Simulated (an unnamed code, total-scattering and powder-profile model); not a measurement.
## A powder scan of BaTi2Cu2

Simulated profile: kinematic lines, pseudo-Voigt shape with a Gaussian part from the instrument and a Lorentzian part 0.9λ/(D cos θ) + 4ε tan θ from the sample; no absorption or asymmetry.

Set-up: Cu Kα1 X-rays, λ = 1.5406 Å; 5° to 95° in steps of 0.013°; instrument width H² = U tan²θ + V tan θ + W with U = 0.026, V = -0.0057, W = 0.0037 deg²; strongest peak 100000 counts, Poisson noise, background 2 % of it at low angle. The phase is pure BaTi2Cu2. The structure is made up (other elements in a known structure type) and was relaxed with DFT (PBEsol) in that symmetry; it need not be stable. Peaks picked from the smoothed scan:

```
2θ (°)  height  FWHM (°)
17.518     3.4     0.162
21.257    27.4     0.160
27.487     9.9     0.162
32.790   100.0     0.317
32.931    91.3     0.054
35.463    11.9     0.167
39.265    57.4     0.172
43.296     1.0     0.179
45.072     6.8     0.186
45.439     3.4     0.127
49.179     6.1     0.185
52.162    31.1     0.188
53.934    11.2     0.188
56.739    14.9     0.194
61.300     1.5     0.143
61.983    19.5     0.204
64.179     1.3     0.147
64.664     4.4     0.213
67.112    16.8     0.253
68.721     4.3     0.211
75.064     1.8     0.410
78.341     1.0     0.252
80.682     5.3     0.253
84.438     2.9     0.260
88.154     3.4     0.249
88.964     8.9     0.275
89.732     1.6     0.210
91.347     1.2     0.267
93.629     4.4     0.312
```

Picked widths are read at half the prominence, so those of peaks with close neighbours or at the end of the range are artefacts.

**Task.** Index the well-separated peaks and refine the cell.

On tetragonal axes (1/d² = (h² + k²)/a² + l²/c²) the peaks free of neighbours at other d are 17.518° = 002, 21.257° = 101, 27.487° = 110, 35.463° = 004, 39.265° = 200, 49.179° = 105, 52.162° = 213, 53.934° = 204, 56.739° = 220, 61.983° = 116, 64.664° = 215, 80.682° = 323, 84.438° = 400, 88.964° = 316, 89.732° = 109. Least squares on the picked positions gives a = 4.5852 Å, c = 10.1177 Å, r.m.s. 0.0032° in 2θ. The other picked peaks are weak, overlap or lie at the end of the range, and are left out of the fit.

The simulation used a = 4.5854 Å, c = 10.1170 Å in I4/mmm, with crystallites of 60 nm; 42 lines above 0.2 % of the strongest lie in the range and 29 maxima were picked. The fitted edges miss the true ones by up to 0.0007 Å.

All indices obey h+k+l=2n, so the lattice is body-centred (I). The space group sets no further condition on zones or rows. Absences alone leave I4, I-4, I4/m, I422, I4mm, I-4m2, I-42m and I4/mmm; intensities must choose among them.

Run time: 2.2 min on 4 threads of Arm Neoverse V2, shared host (unnamed code, cell relaxation, PBEsol, spin-polarised, BaTi2Cu2, 5 atoms, k-mesh 9×9×9, cutoff 420 eV).

[Logs are printed without paths, hosts, clocks, repeated set-up lines and the standing remarks that a program may print on its own settings, such as how far it seeks lower states.]

[A formula made up here can match a known compound.]
